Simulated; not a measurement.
## Honeycomb SbBi monolayer in a perpendicular field

Wanted: the out-of-plane response of the honeycomb SbBi monolayer. A positive field points along +c.

Program: an electronic-structure code. Level of theory: plane-wave DFT, PBE-D3(BJ), built-in PAW (set soft_1); PAW set soft_1. Results are calculated unless marked as measured.

Report form: the programs' logs are mostly left out.

## (1) The starting structure

The cell holds 2 atoms: 1 Bi and 1 Sb. Cell: a = 4.240 Å, b = 4.240 Å, c = 34.390 Å, α = 90.0°, β = 90.0°, γ = 120.0°. Vacuum lies along c.

## (2) Relaxing the slab

The starting cell is a guess, so the in-plane lattice and the atoms are relaxed first, with the slab cut off from its images along the normal.

Input file input.yaml:

```yaml
crystal:
  lattice:
    - [4.24, 0.0, 0.0]
    - [-2.12, 3.671947712, 0.0]
    - [0.0, 0.0, 34.3900000011]
  atoms:
    - { symbol: Bi, position: [0.6666666667, 0.3333333333, 0.4754289037] }
    - { symbol: Sb, position: [0.3333333333, 0.6666666667, 0.5245710963] }
  periodic: [true, true, false]
kpoints:
  mp_grid: { grid: [12, 12, 1] }
hamiltonian:
  xc: pbe
  dispersion: d3bj
  pseudopotentials: { kind: paw, paw: { folder: soft_1 } }
scf:
  occupations: { method: fermi_dirac, width: 0.05 }
  convergence: { dr2_threshold: 1.0e-09 }
relax:
  f_tol: 0.004
  max_steps: 90
  cell: {}
output:
  write_potential: true
  write_density: true
  volumetric_format: npy
```

Started as:

```bash
> dft run input.yaml --threads 2 --pin off --max-ram 3072MiB --backend cpu --events-out ev --progress --plain --runs-dir out
```

It took 37 s on 2 threads of Arm Neoverse V2, shared host; peak memory 0.69 GiB; 74 s of CPU time.

Step by step:

```tsv
step	energy less that of the first step (eV)	largest force component (eV/Å)	volume (Å³)
1	0.0000	0.1127	535.42
2	-0.0040	0.1601	529.01
3	-0.0079	0.0296	522.44
4	-0.0081	0.0000	519.93
5*	-0.0080	0.0001	519.93
```

Relaxation steps marked * repeat the geometry before them on a plane-wave basis chosen anew for their cell, so energy and pressure can jump there.

The run keeps the 6 symmetry operations that it works with, so distortions that break them were not tested.

```tsv
cell as run	before	after	change
a (Å)	4.240	4.178	-1.5 %
b (Å)	4.240	4.178	-1.5 %
```

The relaxed structure:

```xyz
2
Lattice="4.1782 0.0000 0.0000 -2.0891 3.6184 0.0000 0.0000 0.0000 34.3900" Properties=species:S:1:pos:R:3
Bi    2.0891    1.2061   16.3451
Sb    0.0000    2.4123   18.0449
```

The lattice constant a goes from 4.240 to 4.178 Å.

## (3) Single point, field 0

A sawtooth potential applies the field, turning back in the middle of the vacuum. With the dipole correction the typed value is the field outside the slab. The induced dipole is small, so the SCF threshold is tight.

The cell differs from the one that the last finished run ended in (c 34.390 → 19.700 Å).

Input file input.yaml:

```yaml
crystal:
  lattice:
    - [4.1782092701, 0.0, 0.0]
    - [-2.0891046351, 3.6184353702, 0.0]
    - [0.0, 0.0, 19.6998522736]
  atoms:
    - { symbol: Bi, position: [0.6666666667, 0.3333333333, 0.4568562178] }
    - { symbol: Sb, position: [0.3333333333, 0.6666666667, 0.5431437822] }
kpoints:
  mp_grid: { grid: [12, 12, 1] }
  band_path:
    path: [[0, 0, 0], [0.5, 0, 0], [0.33333333, 0.33333333, 0], [0, 0, 0]]
    npoints: 16
hamiltonian:
  xc: pbe
  dispersion: d3bj
  pseudopotentials: { kind: paw, paw: { folder: soft_1 } }
scf:
  occupations: { method: fermi_dirac, width: 0.02585 }
  convergence: { dr2_threshold: 1.0e-10 }
efield:
  axis: 3
  dipole_correction: true
  ramp_position: 0.97
  ramp_width: 0.06
  amplitude: 0
output:
  dos: { projected: true, e_range: [-6, 5] }
  write_potential: true
  write_density: true
  volumetric_format: npy
  elf: true
```

The job ended after 9.4 s (2 threads; peak memory 0.49 GiB; 18 s of CPU time).

This step gave:

| Property | Result |
| --- | --- |
| gap on the k-mesh | 1.003 eV |
| dipole along the normal | -0.04754 e·Å |
| gap along the path | 0.9753 eV |
| smallest direct gap along the path | 1.017 eV |
| step between the vacuum levels | 0.5690 eV |
| ionisation energy, upper face | 4.631 eV |
| electron affinity, upper face | 3.655 eV |
| ionisation energy, lower face | 4.062 eV |
| gap, the smaller of path and mesh | 0.9753 eV |

Running mean over a fixed 2.8 Å (it still follows the layers) of the planar mean; the ramp of the sawtooth is left out. Electron's electrostatic potential energy less the Fermi level against z:

```tsv
z (Å)	electron's electrostatic potential energy less the Fermi level (eV)
3.0	3.58
3.5	3.58
4.0	3.58
4.5	3.58
5.0	3.57
5.5	3.55
6.0	3.48
6.5	3.22
7.0	2.32
7.5	0.332
8.0	-1.96
8.5	-3.74
9.0	-5.34
9.5	-6.82
10.0	-6.92
10.5	-5.27
11.0	-3.23
11.5	-1.51
12.0	0.438
12.5	2.38
13.0	3.62
13.5	4.00
14.0	4.11
14.5	4.14
15.0	4.14
15.5	4.15
16.0	4.15
16.5	4.15
```

The density of states has structure finer than the step of the table below, so its rows give means over 0.25 eV, whole bins alone (the curve runs from -6 to 2.49 eV). Peaks (eV: height): -3.710: 11.2, -2.830: 2.96, -2.220: 6.07, -1.370: 4.52, -1.290: 4.88, 1.310: 5.35, 1.910: 5.23.

Table of density of states by energy, zero at the Fermi level of the run, which the smearing sets inside the gap; means over each step:

```tsv
energy (eV)	density of states (states/eV a cell)
-4.25	0
-4.00	0.178
-3.75	3.21
-3.50	1.86
-3.25	0.962
-3.00	1.36
-2.75	2.00
-2.50	1.27
-2.25	2.79
-2.00	2.89
-1.75	2.09
-1.50	2.42
-1.25	2.33
-1.00	0.625
-0.75	0.345
-0.50	0.126
-0.25	0
0.00	0
0.25	0
0.50	0.258
0.75	1.36
1.00	2.76
1.25	3.64
1.50	0.0221
1.75	0.802
2.00	3.62
2.25	2.77
```

Projected DOS per atom over height of the atomic layer and energy from the Fermi level. Layers: Bi Sb from below.

Ten even steps from '_' (0.00 states/eV) to '@' (1.66 states/eV), each cell a mean:
```
####
**++
..::
%%@@
----
____
____
____
....
==++
**##
##%%
++**
++++
----
****
----
____
____
____
____
____
```
Columns: height of the atomic layer (Å) from 9 to 10.7; rows upwards: energy from the Fermi level (eV) from -5.96 to 2.41.

Electronic bands along the path, in eV, zero at the Fermi level of the run, which the smearing sets inside the gap:

```tsv
point	band 12	band 13	band 14	band 15	band 16	band 17	band 18	band 19
Γ	-7.84	-1.39	-0.48	-0.48	0.53	2.18	2.18	3.24
halfway	-8.02	-3.12	-1.42	-1.36	0.55	2.59	2.79	3.88
M	-8.84	-3.71	-2.24	-2.03	0.97	1.66	2.82	4.34
halfway	-8.90	-3.73	-2.68	-2.23	1.30	2.15	2.43	4.80
K	-9.03	-3.97	-2.62	-2.47	0.77	2.70	2.71	5.73
halfway	-8.12	-3.15	-2.37	-1.30	1.33	2.00	2.89	4.14
Γ	-7.84	-1.39	-0.48	-0.48	0.53	2.18	2.18	3.24
```

ELF in the ca plane at fractional y = 0.333, with atoms of Bi within 0.2 Å of it. It is the smooth field of the valence electrons, not physical close to the nuclei.

Values, 6 rows by 16 columns, each cell a mean:
```
0.00 0.00 0.00 0.01 0.12 0.48 0.54 0.39 0.43 0.32 0.14 0.02 0.00 0.00 0.00 0.00
0.00 0.00 0.00 0.02 0.25 0.64 0.44 0.18 0.32 0.12 0.02 0.00 0.00 0.00 0.00 0.00
0.00 0.00 0.00 0.02 0.22 0.62 0.47 0.23 0.34 0.15 0.03 0.00 0.00 0.00 0.00 0.00
0.00 0.00 0.00 0.01 0.08 0.37 0.51 0.41 0.47 0.41 0.23 0.04 0.00 0.00 0.00 0.00
0.00 0.00 0.00 0.00 0.01 0.04 0.13 0.28 0.46 0.57 0.56 0.15 0.01 0.00 0.00 0.00
0.00 0.00 0.00 0.00 0.01 0.09 0.23 0.33 0.48 0.56 0.49 0.12 0.01 0.00 0.00 0.00
```
Columns run along c (16.0 Å, from fractional 0.09 to 0.91 of the cell), rows up along a (4.2 Å). Atoms in or near the plane, at fractional coordinates: Bi at (0.46, 0.67).

Valence density in the ca plane at fractional y = 0.333, with atoms of Bi within 0.2 Å of it. It is the smooth field of the valence electrons, not physical close to the nuclei.

Values in e/Å³, 6 rows by 16 columns, each cell a mean:
```
0.0 0.0 0.0 0.0 0.0 0.0 0.4 1.1 0.3 0.1 0.0 0.0 0.0 0.0 0.0 0.0
0.0 0.0 0.0 0.0 0.0 0.1 1.8 5.6 0.6 0.0 0.0 0.0 0.0 0.0 0.0 0.0
0.0 0.0 0.0 0.0 0.0 0.1 1.3 4.2 0.5 0.1 0.0 0.0 0.0 0.0 0.0 0.0
0.0 0.0 0.0 0.0 0.0 0.0 0.2 0.5 0.2 0.1 0.0 0.0 0.0 0.0 0.0 0.0
0.0 0.0 0.0 0.0 0.0 0.0 0.0 0.1 0.2 0.2 0.0 0.0 0.0 0.0 0.0 0.0
0.0 0.0 0.0 0.0 0.0 0.0 0.1 0.1 0.2 0.2 0.0 0.0 0.0 0.0 0.0 0.0
```
Columns run along c (16.0 Å, from fractional 0.09 to 0.91 of the cell), rows up along a (4.2 Å). Atoms in or near the plane, at fractional coordinates: Bi at (0.46, 0.67).

Electrostatic potential energy in the ca plane at fractional y = 0.333, with atoms of Bi within 0.2 Å of it. With pseudopotentials it is smooth inside the atoms' cores, unlike the true potential.

Ten even steps from '0' (-37 eV) to '9' (3 eV), each cell a mean:
```
99999999999999999876578899999999999999999999
99999999999999999730015899999999999999999999
99999999999999998400002799999999999999999999
99999999999999998300001799999999999999999999
99999999999999998500002799999999999999999999
99999999999999999741126899999999999999999999
99999999999999999887678899999999999999999999
99999999999999999999998888899999999999999999
99999999999999999999998878899999999999999999
99999999999999999999999878899999999999999999
99999999999999999998888888999999999999999999
```
Columns run along c (16.0 Å, from fractional 0.09 to 0.91 of the cell; values clipped at the 3rd and 97th percentile), rows up along a (4.2 Å). Atoms in or near the plane, at fractional coordinates: Bi at (0.46, 0.67).

The gap is 0.98 eV, with the valence edge 4.63 eV and the conduction edge 3.66 eV under the upper vacuum level. Spin-orbit coupling, left out in this run, matters for the bands of elements this heavy.

## (4) Single point, field 0.1 V/Å

Changes to input.yaml since step 3:

```diff
@@ -23,7 +23,6 @@
   dipole_correction: true
-  ramp_position: 0.97
-  ramp_width: 0.06
-  amplitude: 0
+  ramp_position: 0.9538
+  ramp_width: 0.0878
+  amplitude: 0.1
 output:
-  dos: { projected: true, e_range: [-6, 5] }
   write_potential: true
@@ -31,2 +30 @@
   volumetric_format: npy
-  elf: true
```

Wall time 9.2 s (2 threads); peak memory 0.46 GiB.

The dipole is -0.00842 e·Å, 0.0391 e·Å from its value without field, and the gap 0.972 eV.

## (5) Atoms held, field -0.1 V/Å

Changes to input.yaml since step 4:

```diff
@@ -25,3 +25,3 @@
   ramp_width: 0.0878
-  amplitude: 0.1
+  amplitude: -0.1
 output:
```

Elapsed: 9.3 s, on 2 threads; peak memory 0.47 GiB; 18 s of CPU time.

The dipole is -0.0866 e·Å, -0.0391 e·Å from its value without field, and the gap 0.978 eV.

## (6) Response, atoms held

This step: plane-wave DFT, PBE-D3(BJ), built-in PAW (set soft_1); response to a field along the normal, atoms held; PAW set soft_1.

The dipoles give the slope, and the difference of two potentials shows where the field is screened.

Numbers from this step:

```yaml
equivalent_conductor_thickness_p_eps_0ae: 4.679 Å
distance_between_the_outer_atoms: 1.700 Å
```

Table of dipole of the cell by applied field:

```tsv
applied field (V/Å)	dipole of the cell (e·Å)
-0.1000	-0.0866
0.0000	-0.0475
0.1000	-0.00842
```

Local field over the applied field, running mean. From the potentials at -0.1 and 0.1 V/Å; running mean over 2.5 Å. The local field over applied field by z:

z (Å), local field over applied field and a bar from the least value:
```
     4.09      0.997 ##############################
     4.52      0.993 ##############################
     4.82      0.988 ##############################
     5.25      0.974 #############################
     5.69      0.945 ############################
     6.13      0.893 ###########################
     6.42      0.838 #########################
     6.86      0.721 ######################
     7.30      0.577 #################
     7.73      0.424 #############
     8.03      0.321 ##########
     8.46      0.181 ######
     8.90      0.073 ##
     9.19      0.026 #
     9.63     -0.004 
    10.07      0.002 
    10.51      0.043 #
    10.80      0.097 ###
    11.24      0.215 #######
    11.67      0.361 ###########
    11.97      0.464 ##############
    12.40      0.616 ###################
    12.84      0.755 #######################
    13.28      0.863 ##########################
    13.57      0.913 ###########################
    14.01      0.958 #############################
    14.45      0.981 #############################
    14.88      0.992 ##############################
    15.18      0.995 ##############################
    15.61      0.998 ##############################
```

Electrons, planar mean, per unit field. The induced electron density by z:

```tsv
z (Å)	induced electron density (e/Å³ per V/Å)
4.09	1.6e-5
4.38	2.7e-5
4.67	4.7e-5
4.96	7.9e-5
5.40	1.7e-4
5.69	2.8e-4
5.98	4.5e-4
6.27	7.0e-4
6.57	0.00109
6.86	0.00162
7.15	0.00228
7.44	0.00291
7.88	0.00303
8.17	0.00208
8.46	0.00112
8.76	0.00103
9.05	8.4e-4
9.34	4.3e-4
9.63	1.6e-4
10.07	-3.0e-4
10.36	-5.8e-4
10.65	-0.00102
10.94	-0.00112
11.24	-0.00125
11.53	-0.00229
11.82	-0.00313
12.26	-0.00281
12.55	-0.00211
12.84	-0.00144
13.13	-9.3e-4
13.43	-5.8e-4
13.72	-3.5e-4
14.01	-2.1e-4
14.30	-1.2e-4
14.74	-5.3e-5
15.03	-3.0e-5
15.32	-1.7e-5
15.61	-9.1e-6
```

The smaller of the gaps on the path and on the k-mesh, counted as 0 under 0.03 eV. The gap by applied field:

```tsv
applied field (V/Å)	gap (eV)
-0.1000	0.978
0.0000	0.975
0.1000	0.972
```

By hand: between -0.1 and 0.1 V/Å the dipole changes by 0.07818 e·Å, a slope of 0.3909 e·Å²/V. A perfect conductor of thickness t has p = ε₀AEt, so t = 180.95 × 0.3909 / 15.119 = 4.68 Å (e/ε₀ = 180.95 V·Å, A in Å²).

The induced dipole is that of a conductor 4.68 Å thick.

## (7) Outcome

```
gap without field                          : 0.975 eV
ionisation energy, upper face              : 4.63 eV
electron affinity, upper face              : 3.66 eV
step between the vacuum levels             : 0.569 eV
equivalent conductor thickness, atoms held : 4.68 Å
```

The induced dipole equals that of a perfect conductor 4.68 Å thick, while the outer atoms lie 1.70 Å apart; an out-of-plane ε follows only once a thickness t is chosen, by 1 − 1/ε = 4.68 Å / t. The two faces differ: the vacuum level above lies 0.57 eV higher than the one below. The gap stays within 0.01 eV of 0.98 eV over the fields run, up to 0.1 V/Å in size. Semilocal functionals give gaps that are too small, and excitons are not included. Spin-orbit coupling is left out, which matters for the bands of elements this heavy.

[Logs are printed without paths, hosts, clocks, repeated set-up lines and the standing remarks that a program may print on its own settings, such as how far it seeks lower states.]

[Hosts, paths, dates, database ids (printed as entryN), source tags and the programs' standing remarks are cut or masked in the printed files.]

[Maps of the electrostatic potential energy from the program leave out the sawtooth potential of an applied field or a dipole correction, so their vacuum need not be flat; planar profiles and work functions include it.]

[The density of states shown here was stored with 400 of the rows of the run's finer table, so its peaks can read low, often by over a quarter, or be missed, and its means over a window can be off by a tenth or more.]
